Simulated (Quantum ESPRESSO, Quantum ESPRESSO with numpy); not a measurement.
# Calculated records

```
! title: Band extrema and thermoelectric coefficients of AlN
! method: DFT PBEsol, scalar-relativistic, plane waves, GBRV ultrasoft pseudopotentials
! program: Quantum ESPRESSO 7.5 and Quantum ESPRESSO with numpy post-processing
! settings of one run: cutoff 45 Ry, 8×8×8 k-mesh, fixed occupations, SCF threshold 1.00e-11 Ry
! cost: 6 runs, 12 s in all on 8 MPI ranks of Arm Neoverse V1, shared host (the runs of this entry)
! notes: The structure was built from a prototype and need not be the compound’s stable phase. Semilocal functionals usually give gaps that are too small, and light masses that are too light along with them. Without spin–orbit coupling the valence top is threefold; the coupling would split off one band and change the heavy-hole masses.
! gap: 4.444 eV, indirect
! valence-band maximum: Γ
! conduction-band minimum: X
! electron masses (mₑ): 0.334, 0.334, 0.587
! electron valleys: 3
! hole masses along [100], from the top branch down (mₑ): 0.913, 0.913, 0.333
! hole masses along [111], from the top branch down (mₑ): 2.19, 2.19, 0.234
! Seebeck coefficient at 300 K, n-type 1e19 cm⁻³ (x, y, z): -272, -272, -272 µV/K
! Seebeck coefficient at 300 K, p-type 1e19 cm⁻³ (x, y, z): 470, 470, 470 µV/K
CELL_PARAMETERS angstrom
0.00000 2.02450 2.02450
2.02450 0.00000 2.02450
2.02450 2.02450 0.00000
ATOMIC_POSITIONS crystal
Al 0.00000 0.00000 0.00000
N 0.50000 0.50000 0.50000
```

[Launcher and loader lines and one remark on files are left out of these logs.]

[Logs are printed without paths, hosts, clocks, repeated set-up lines and the standing remarks that a program may print on its own settings, such as how far it seeks lower states.]

[Hosts, paths, dates, database ids (printed as entryN), source tags and the programs' standing remarks are cut or masked in the printed files.]
